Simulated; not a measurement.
**Electron–phonon scattering in SrZnB in the AlB2 type**

Question: is the lattice of SrZnB in the AlB2 type stable, and if so, what are its coupling constant and resistivity?

Main program and level: unnamed code; DFT PBEsol, scalar-relativistic, plane waves, PAW; PAW set soft_1.

Most raw output is cut from this account.

The structure was built from a prototype and need not be the compound's stable phase.

**1. Set-up**

Symmetry: P-6m2, No. 187, hexagonal system. Conventional cell: a = 4.416 Å, b = 4.416 Å, c = 4.637 Å, α = 90.00°, β = 90.00°, γ = 120.00°. Nearest to Sr lie 6 Zn at 3.45 Å and 6 B at 3.45 Å. Nearest to B lie 3 Zn at 2.55 Å and 6 Sr at 3.45 Å. Nearest to Zn lie 3 B at 2.55 Å and 6 Sr at 3.45 Å. Farther neighbours are not listed.

Structure file:

```cif
data_structure
_symmetry_space_group_name_H-M 'P-6m2'
_symmetry_Int_Tables_number 187
_cell_length_a 4.4161
_cell_length_b 4.4161
_cell_length_c 4.6369
_cell_angle_alpha 90.000
_cell_angle_beta 90.000
_cell_angle_gamma 120.000
_cell_volume 78.31
loop_
_atom_site_label
_atom_site_type_symbol
_atom_site_symmetry_multiplicity
_atom_site_Wyckoff_symbol
_atom_site_fract_x
_atom_site_fract_y
_atom_site_fract_z
_atom_site_occupancy
Sr1 Sr 1 a 0.00000 0.00000 0.00000 1
B1 B 1 d 0.33333 0.66667 0.50000 1
Zn1 Zn 1 f 0.66667 0.33333 0.50000 1
```

**2. Rough relaxation**

Large forces or a large pressure at the start call for a first relaxation with loose thresholds.

The input, input.yaml:

```yaml
crystal:
  lattice:
    - [4.41613, 0.0, 0.0]
    - [-2.20806, 3.82448, 0.0]
    - [0.0, 0.0, 4.63693]
  atoms:
    - { symbol: Sr, position: [0.0, 0.0, 0.0] }
    - { symbol: B, position: [0.33333333, 0.66666667, 0.5] }
    - { symbol: Zn, position: [0.66666667, 0.33333333, 0.5] }
kpoints:
  mp_grid: { grid: [6, 6, 4] }
hamiltonian:
  xc: pbesol
  pseudopotentials: { kind: paw, paw: { folder: soft_1 }, xc_functional: pbe }
scf:
  occupations: { method: gaussian, width: 0.1 }
output:
  forces: true
  stress: true
  eigenvalues: true
relax:
  adjacent_minimum: "off"
  f_tol: 0.05
  max_steps: 80
  cell: { stress_tol: 0.5 }
```

On the command line:

```
dft run input.yaml --threads 4 --pin off --max-ram 12288MiB --backend cpu --events-out ev --progress --plain --runs-dir out
```

The job ended after 7.8 s (4 threads of Arm Neoverse V2, shared host; peak memory 0.45 GiB).

Relaxation path:

| step | energy less that of the first step (eV) | largest force component (eV/Å) | pressure (GPa) | volume (Å³) |
| --- | --- | --- | --- | --- |
| 1 | 0.0000 | 0.0000 | -10.56 | 78.31 |
| 2 | -0.6159 | 0.0000 | -8.29 | 68.30 |
| 3 | -0.9654 | 0.0000 | -2.98 | 59.32 |
| 4 | -1.0133 | 0.0000 | 1.57 | 55.09 |
| 5 | -1.0425 | 0.0000 | 1.51 | 55.04 |
| 6 | -1.0483 | 0.0000 | -0.08 | 56.43 |
| 7 | -1.0494 | 0.0000 | -0.06 | 56.37 |
| 8* | -1.0470 | 0.0000 | -0.10 | 56.37 |

Relaxation steps marked * repeat the geometry before them on a plane-wave basis chosen anew for their cell, so energy and pressure can jump there.

Forces are held to the 12 operations that the run works with; a distortion that breaks them can't arise in this run.

| cell as run | before | after | change |
| --- | --- | --- | --- |
| a (Å) | 4.416 | 3.780 | -14.4 % |
| b (Å) | 4.416 | 3.780 | -14.4 % |
| c (Å) | 4.637 | 4.555 | -1.8 % |
| volume (Å³/atom) | 26.10 | 18.79 | -28.0 % |

The relaxed structure:

```xyz
3
Lattice="3.7801 0.0000 0.0000 -1.8901 3.2737 0.0000 0.0000 0.0000 4.5552" Properties=species:S:1:pos:R:3 pbc="T T T"
Sr    0.0000    0.0000    0.0000
B     0.0000    2.1825    2.2776
Zn    1.8901    1.0912    2.2776
```

This step gave:

| Quantity | Value |
| --- | --- |
| pressure | -0.09913 GPa |
| volume per atom | 18.79 Å³/atom |
| metallic on mesh | yes |
| gap on the k-mesh | 0 eV |

The largest force is now zero by symmetry and the largest stress component 0.13 GPa.

**3. Relaxing cell and atoms**

Lattice constant and positions set the bands and the force constants, so the cell is relaxed first.

input.yaml, the sections that differ from step 2:

```yaml
crystal:
  lattice:
    - [3.7801143472, -2.471e-06, 0.0]
    - [-1.8900550337, 3.2736762894, 0.0]
    - [0.0, 0.0, 4.5552084907]
  atoms:
    - { symbol: Sr, position: [0.0, 0.0, 0.0] }
    - { symbol: B, position: [0.3333333333, 0.6666666667, 0.5] }
    - { symbol: Zn, position: [0.6666666667, 0.3333333333, 0.5] }
kpoints:
  mp_grid: { grid: [9, 9, 6] }
relax:
  adjacent_minimum: "off"
  f_tol: 0.005
  max_steps: 80
  cell: { stress_tol: 0.05 }
# hamiltonian, scf, output: as in step 2
```

The job ended after 5.4 s (4 threads; peak memory 0.47 GiB; 20 s of CPU time).

Relaxation path:

| step | energy less that of the first step (eV) | largest force component (eV/Å) | pressure (GPa) | volume (Å³) |
| --- | --- | --- | --- | --- |
| 1 | 0.0000 | 0.0000 | -0.15 | 56.37 |
| 2 | -0.0003 | 0.0000 | 0.13 | 56.11 |
| 3 | -0.0003 | 0.0000 | 0.02 | 56.21 |
| 4 | -0.0002 | 0.0000 | 0.02 | 56.21 |

The log counts 1 steps on a newly chosen plane-wave basis, not all of them marked here; energy and pressure can jump at such steps.

| conventional cell, symmetrised | before | after | change |
| --- | --- | --- | --- |
| a (Å) | 3.780 | 3.781 | +0.0 % |
| b (Å) | 3.780 | 3.781 | +0.0 % |
| c (Å) | 4.555 | 4.539 | -0.4 % |
| volume (Å³/atom) | 18.79 | 18.74 | -0.3 % |

Final coordinates:

```xyz
3
Lattice="3.7814 0.0000 0.0000 -1.8907 3.2748 0.0000 0.0000 0.0000 4.5392" Properties=species:S:1:pos:R:3 pbc="T T T"
Sr    0.0000    0.0000    0.0000
B     0.0000    2.1832    2.2696
Zn    1.8907    1.0916    2.2696
```

Numbers from this step:

```
pressure        : 0.01832 GPa
volume per atom : 18.74 Å³/atom
```

The largest force is now zero by symmetry and the largest stress component 0.027 GPa.

**4. Tight relaxation**

No force is left; the cell is relaxed once more with another smearing and tight thresholds.

input.yaml, the sections that differ from step 3:

```yaml
crystal:
  lattice:
    - [3.7814285447, -2.4718e-06, 0.0]
    - [-1.8907121317, 3.2748144183, 0.0]
    - [0.0, 0.0, 4.5392390453]
  atoms:
    - { symbol: Sr, position: [0.0, 0.0, 0.0] }
    - { symbol: B, position: [0.3333333333, 0.6666666667, 0.5] }
    - { symbol: Zn, position: [0.6666666667, 0.3333333333, 0.5] }
scf:
  occupations: { method: methfessel_paxton, width: 0.2 }
relax:
  adjacent_minimum: "off"
  f_tol: 0.001
  max_steps: 60
  cell: { stress_tol: 0.01 }
# kpoints, hamiltonian, output: as in step 3
```

Run time: 5.3 s. Hardware: 4 threads; peak memory 0.47 GiB.

Step by step:

| step | energy less that of the first step (eV) | largest force component (eV/Å) | pressure (GPa) | volume (Å³) |
| --- | --- | --- | --- | --- |
| 1 | 0.0000 | 0.0000 | 0.00 | 56.21 |
| 2 | 0.0000 | 0.0000 | -0.04 | 56.26 |
| 3 | 0.0000 | 0.0000 | -0.01 | 56.22 |
| 4 | 0.0000 | 0.0000 | -0.01 | 56.22 |

The log counts 1 steps on a newly chosen plane-wave basis, not all of them marked here; energy and pressure can jump at such steps.

| conventional cell, symmetrised | before | after | change |
| --- | --- | --- | --- |
| a (Å) | 3.781 | 3.780 | -0.0 % |
| b (Å) | 3.781 | 3.780 | -0.0 % |
| c (Å) | 4.539 | 4.544 | +0.1 % |
| volume (Å³/atom) | 18.74 | 18.74 | +0.0 % |

Final coordinates:

```cif
data_structure
_symmetry_space_group_name_H-M 'P 1'
_symmetry_Int_Tables_number 1
_cell_length_a 3.7799
_cell_length_b 3.7799
_cell_length_c 4.5439
_cell_angle_alpha 90.000
_cell_angle_beta 90.000
_cell_angle_gamma 120.000
_cell_volume 56.22
loop_
_atom_site_label
_atom_site_type_symbol
_atom_site_fract_x
_atom_site_fract_y
_atom_site_fract_z
_atom_site_occupancy
Sr1 Sr 0.00000 0.00000 0.00000 1
B2 B 0.33333 0.66667 0.50000 1
Zn3 Zn 0.66667 0.33333 0.50000 1
```

This step gave:

* pressure: -0.007152 GPa

The largest force is now zero by symmetry and the largest stress component 0.0091 GPa, small enough for phonons.

**5. Phonons by linear response: q 2×2×2, k 6×6×4**

Before any scattering is computed, the phonons show whether the structure is a minimum.

The input, input.yaml:

```yaml
crystal:
  lattice:
    - [3.7798809039, -2.4708e-06, 0.0]
    - [-1.8899383122, 3.2734741214, 0.0]
    - [0.0, 0.0, 4.5439148271]
  atoms:
    - { symbol: Sr, position: [0.0, 0.0, 0.0] }
    - { symbol: B, position: [0.3333333333, 0.6666666667, 0.5] }
    - { symbol: Zn, position: [0.6666666667, 0.3333333333, 0.5] }
kpoints:
  mp_grid: { grid: [6, 6, 4] }
hamiltonian:
  xc: pbesol
  pseudopotentials: { kind: paw, paw: { folder: soft_1 }, xc_functional: pbe }
scf:
  occupations: { method: methfessel_paxton, width: 0.2 }
output:
  eigenvalues: true
phonons:
  method: dfpt
  qmesh: [2, 2, 2]
  temperatures: { t_max: 1000, t_step: 50 }
  qpath:
    path:
      - [[0.0, 0.0, 0.0], [0.5, 0.0, 0.0], [0.33333333, 0.33333333, 0.0], [0.0, 0.0, 0.0], [0.0, 0.0, 0.5], [0.5, 0.0, 0.5], [0.33333333, 0.33333333, 0.5], [0.0, 0.0, 0.5]]
      - [[0.5, 0.0, 0.5], [0.5, 0.0, 0.0]]
      - [[0.33333333, 0.33333333, 0.5], [0.33333333, 0.33333333, 0.0]]
    npoints: 10
```

Elapsed: 34 s, on 4 threads; peak memory 0.62 GiB; 2.2 min of CPU time.

This step gave:

| Quantity | Value |
| --- | --- |
| zero point energy | 0.1021 eV/cell |
| share of imaginary modes in the plain interpolation between solved wavevectors | 0 |
| highest frequency, solved or plainly interpolated | 408.8 cm⁻¹ |
| Debye temperature (second moment) | 394 K |

Solved on the 2×2×2 mesh alone; all other wavevectors are interpolated. The phonon branches at the labelled points (cm⁻¹):

| point | branch 1 | branch 2 | branch 3 | branch 4 | branch 5 | branch 6 | branch 7 | branch 8 | branch 9 |
| --- | --- | --- | --- | --- | --- | --- | --- | --- | --- |
| Γ | 0 | 0 | 0 | 128 | 128 | 172 | 252 | 312 | 312 |
| halfway | 54 | 71 | 104 | 134 | 144 | 152 | 210 | 348 | 353 |
| M | 73 | 102 | 135 | 140 | 141 | 151 | 160 | 384 | 391 |
| halfway | 89 | 104 | 132 | 132 | 139 | 143 | 168 | 387 | 396 |
| K | 107 | 108 | 127 | 127 | 132 | 134 | 174 | 391 | 401 |
| halfway | 65 | 80 | 109 | 140 | 146 | 146 | 198 | 357 | 363 |
| Γ | 0 | 0 | 0 | 128 | 128 | 172 | 252 | 312 | 312 |
| halfway | 47 | 47 | 74 | 118 | 118 | 165 | 272 | 297 | 297 |
| A | 88 | 88 | 90 | 90 | 114 | 146 | 282 | 282 | 293 |
| halfway | 78 | 95 | 102 | 112 | 152 | 153 | 250 | 332 | 348 |
| L | 79 | 102 | 103 | 129 | 164 | 172 | 198 | 377 | 404 |
| halfway | 70 | 91 | 120 | 142 | 162 | 169 | 189 | 386 | 406 |
| H | 64 | 89 | 130 | 159 | 160 | 163 | 176 | 396 | 409 |
| halfway | 74 | 94 | 108 | 120 | 153 | 157 | 238 | 345 | 362 |
| A | 88 | 88 | 90 | 90 | 114 | 146 | 282 | 282 | 293 |
| jump to L | 79 | 102 | 103 | 129 | 164 | 172 | 198 | 377 | 404 |
| halfway | 87 | 89 | 118 | 136 | 153 | 167 | 178 | 380 | 397 |
| M | 73 | 102 | 135 | 140 | 141 | 151 | 160 | 384 | 391 |
| jump to H | 64 | 89 | 130 | 159 | 160 | 163 | 176 | 396 | 409 |
| halfway | 81 | 104 | 117 | 149 | 154 | 156 | 168 | 394 | 405 |
| K | 107 | 108 | 127 | 127 | 132 | 134 | 174 | 391 | 401 |

Lowest modes at the softest wavevector of the mesh. The modes at q = (0.500, 0.000, 0.000) (shares of kinetic energy by element, %):

| mode | frequency (cm⁻¹) | Sr % | B % | Zn % |
| --- | --- | --- | --- | --- |
| 1 | 73.4 | 73 | 0 | 27 |
| 2 | 102.0 | 82 | 11 | 7 |
| 3 | 134.6 | 15 | 15 | 70 |
| 4 | 140.1 | 26 | 5 | 69 |
| 5 | 141.3 | 45 | 1 | 54 |
| 6 | 150.7 | 3 | 74 | 23 |

Displacements in mode 1 (73.4 cm⁻¹), the largest set to 1, in the home cell:
```
Sr1 -0.58  1.00  0.00
B2   0.10 -0.17  0.00
Zn3  0.40 -0.70  0.00
```

Displacements in mode 3 (134.6 cm⁻¹), the largest set to 1, in the home cell:
```
Sr1  0.00  0.00 -0.36
B2   0.00  0.00 -1.00
Zn3  0.00  0.00 -0.89
```

Among the solved wavevectors the lowest mode, translations apart, is 73.4 cm⁻¹, so these are real on this k mesh.

**6. Resistivity: q 2×2×2, k 6×6×4, scattering 8×8×8**

The cheapest meshes give a first estimate and the cost of a run.

input.yaml, as its differences from that of step 5:

```diff
@@ -28 +28,6 @@
     npoints: 10
+  electrical_resistivity:
+    mesh: [8, 8, 8]
+    temperatures: [20.0, 50.0, 77.0, 100.0, 150.0, 200.0, 300.0, 400.0, 600.0, 800.0]
+  superconductivity: { mesh: [8, 8, 8], eliashberg_equations: false }
+  electron_occupations: "off"
```

The job ended after 53 s (4 threads; peak memory 0.79 GiB).

This step gave:

```
resistivity at 300 K                 : 94.74 μΩ cm, mean of the axes
coupling constant λ                  : 0.5776
density of states at the Fermi level : 0.939 states/eV a spin and cell
log mean phonon energy ħω_log        : 19.22 meV
transport coupling constant λ_tr     : 0.7644, 0.7644, 0.5746 (xx, yy, zz)
Drude plasma energy                  : 5.456, 5.456, 1.595 eV (xx, yy, zz)
resistivity times mean free path     : 10.45, 10.45, 49.09 × 10⁻¹⁶ Ω m² (xx, yy, zz)
second-moment phonon energy ħω₂      : 25.69 meV
```

The Eliashberg function α²F has structure finer than the step of the table below, so its rows give means over 2 meV, whole bins alone (the curve runs from 0.198 to 50.4 meV). Peaks (meV: height): α²F 9.3: 0.200, 11.7: 0.195, 16.4: 0.284, 17.6: 0.290, 20.0: 0.457, 47.6: 0.477; α²F tr 9.3: 0.269, 11.7: 0.246, 17.6: 0.421, 20.0: 0.618, 47.6: 0.816.

Eliashberg function α²F against phonon energy; means over each step:

| phonon energy (meV) | α²F | α²F tr |
| --- | --- | --- |
| 2 | 2.2e-4 | 9.7e-5 |
| 4 | 0.00373 | 0.00201 |
| 6 | 0.0156 | 0.0101 |
| 8 | 0.0612 | 0.0686 |
| 10 | 0.141 | 0.169 |
| 12 | 0.121 | 0.142 |
| 14 | 0.127 | 0.130 |
| 16 | 0.243 | 0.308 |
| 18 | 0.234 | 0.332 |
| 20 | 0.346 | 0.472 |
| 22 | 0.180 | 0.190 |
| 24 | 0.178 | 0.183 |
| 26 | 0.0959 | 0.0925 |
| 28 | 0.0552 | 0.0503 |
| 30 | 0.0360 | 0.0311 |
| 32 | 0.0246 | 0.0176 |
| 34 | 0.0189 | 0.0111 |
| 36 | 0.0255 | 0.0163 |
| 38 | 0.100 | 0.0633 |
| 40 | 0.156 | 0.125 |
| 42 | 0.158 | 0.202 |
| 44 | 0.179 | 0.278 |
| 46 | 0.280 | 0.466 |
| 48 | 0.354 | 0.579 |

Resistivity, by row:

| T (K) | ρ_xx (μΩ cm) | ρ_yy | ρ_zz | ρ by Ziman's lowest order, mean | ρ by relaxation times, mean | within 2 % of the coarser mesh |
| --- | --- | --- | --- | --- | --- | --- |
| 20 | 0.03484 | 0.03484 | 0.3469 | 0.2684 | 0.1579 | no |
| 50 | 1.106 | 1.106 | 10.49 | 5.613 | 4.305 | no |
| 77 | 3.152 | 3.152 | 29.44 | 14.33 | 11.97 | no |
| 100 | 5.25 | 5.25 | 48.6 | 22.9 | 19.75 | no |
| 150 | 10.29 | 10.29 | 93.73 | 42.98 | 38.13 | no |
| 200 | 15.51 | 15.51 | 140.1 | 63.6 | 57.06 | no |
| 300 | 25.7 | 25.7 | 232.8 | 104.9 | 94.72 | no |
| 400 | 35.41 | 35.41 | 326.1 | 146.4 | 132.2 | no |
| 600 | 53.72 | 53.72 | 515.8 | 230.6 | 207.6 | no |
| 800 | 71.15 | 71.15 | 705.9 | 314.7 | 282.6 | no |

By its own test the run is not converged in the mesh. λ = 0.578 and 94.7 μΩ cm at 300 K. The run's own test puts 37 % between its two finest meshes on the component of the resistivity at 300 K that moves most, so it is not converged. By the run's own test λ moves by 16 % between its two finest scattering meshes.

**7. Coupling and resistivity: q 3×3×2, k 6×6×6, scattering 12×12×8**

The next rung changes the q mesh, which sets the reach of the force constants and couplings; the k mesh of the density and its response; the scattering mesh, which samples the Fermi surface; the phonon self-energy between the q points, now taken in.

input.yaml, as its differences from that of step 6:

```diff
@@ -10,3 +10,3 @@
 kpoints:
-  mp_grid: { grid: [6, 6, 4] }
+  mp_grid: { grid: [6, 6, 6] }
 hamiltonian:
@@ -20,3 +20,3 @@
   method: dfpt
-  qmesh: [2, 2, 2]
+  qmesh: [3, 3, 2]
   temperatures: { t_max: 1000, t_step: 50 }
@@ -29,5 +29,4 @@
   electrical_resistivity:
-    mesh: [8, 8, 8]
+    mesh: [12, 12, 8]
     temperatures: [20.0, 50.0, 77.0, 100.0, 150.0, 200.0, 300.0, 400.0, 600.0, 800.0]
-  superconductivity: { mesh: [8, 8, 8], eliashberg_equations: false }
-  electron_occupations: "off"
+  superconductivity: { mesh: [12, 12, 8] }
```

Wall time 4.5 min (4 threads); peak memory 3.2 GiB.

Numbers from this step:

```yaml
zero_point_energy: 0.1031 eV/cell
highest_frequency_solved_or_plainly_interpolated: 443.5 cm⁻¹
debye_temperature_second_moment: 396 K
resistivity_at_300_k: 98.86 μΩ cm, mean of the axes
coupling_constant_lambda: 0.4975
density_of_states_at_the_fermi_level: 0.9454 states/eV a spin and cell
log_mean_phonon_energy_omega_log: 20.61 meV
transport_coupling_constant_lambda_tr: 0.6321, 0.6321, 0.5053 (xx, yy, zz)
drude_plasma_energy: 5.948, 5.948, 1.38 eV (xx, yy, zz)
resistivity_times_mean_free_path: 9.093, 9.093, 69.58 × 10⁻¹⁶ Ω m² (xx, yy, zz)
second_moment_phonon_energy_omega: 28.39 meV
```

The run reports squared frequencies that differ by up to 43 % between the solve mesh and the fine mesh. By its own test the run is not converged in the mesh. λ = 0.497 and 98.9 μΩ cm at 300 K, against 0.578 and 94.7 in the run with q 2×2×2, k 6×6×4, scattering 8×8×8 (-13.9 % and +4.3 %). The run's own test puts 26 % between its two finest meshes on the component of the resistivity at 300 K that moves most, more than that change.

**8. Electron–phonon run: scattering mesh 18×18×12**

The next rung changes the scattering mesh, which samples the Fermi surface.

input.yaml, as its differences from that of step 7:

```diff
@@ -29,4 +29,4 @@
   electrical_resistivity:
-    mesh: [12, 12, 8]
+    mesh: [18, 18, 12]
     temperatures: [20.0, 50.0, 77.0, 100.0, 150.0, 200.0, 300.0, 400.0, 600.0, 800.0]
-  superconductivity: { mesh: [12, 12, 8] }
+  superconductivity: { mesh: [18, 18, 12] }
```

Run time: 5.1 min. Hardware: 4 threads; peak memory 3.3 GiB; 20 min of CPU time.

Numbers from this step:

```
resistivity at 300 K                 : 104.1 μΩ cm, mean of the axes
coupling constant λ                  : 0.4845
density of states at the Fermi level : 0.9031 states/eV a spin and cell
log mean phonon energy ħω_log        : 20.42 meV
transport coupling constant λ_tr     : 0.6075, 0.6075, 0.4891 (xx, yy, zz)
Drude plasma energy                  : 6.024, 6.024, 1.346 eV (xx, yy, zz)
resistivity times mean free path     : 8.945, 8.945, 76.5 × 10⁻¹⁶ Ω m² (xx, yy, zz)
second-moment phonon energy ħω₂      : 28.36 meV
```

The run reports squared frequencies that differ by up to 43 % between the solve mesh and the fine mesh. By its own test the run is not converged in the mesh. λ = 0.484 and 104 μΩ cm at 300 K, against 0.497 and 98.9 in the run with q 3×3×2, k 6×6×6, scattering 12×12×8 (-2.6 % and +5.3 %). The run's own test puts 24 % between its two finest meshes on the component of the resistivity at 300 K that moves most, more than that change.

[end of part 1 of 2]

[Logs are printed without paths, hosts, clocks, repeated set-up lines and the standing remarks that a program may print on its own settings, such as how far it seeks lower states.]

[Hosts, paths, dates, database ids (printed as entryN), source tags and the programs' standing remarks are cut or masked in the printed files.]
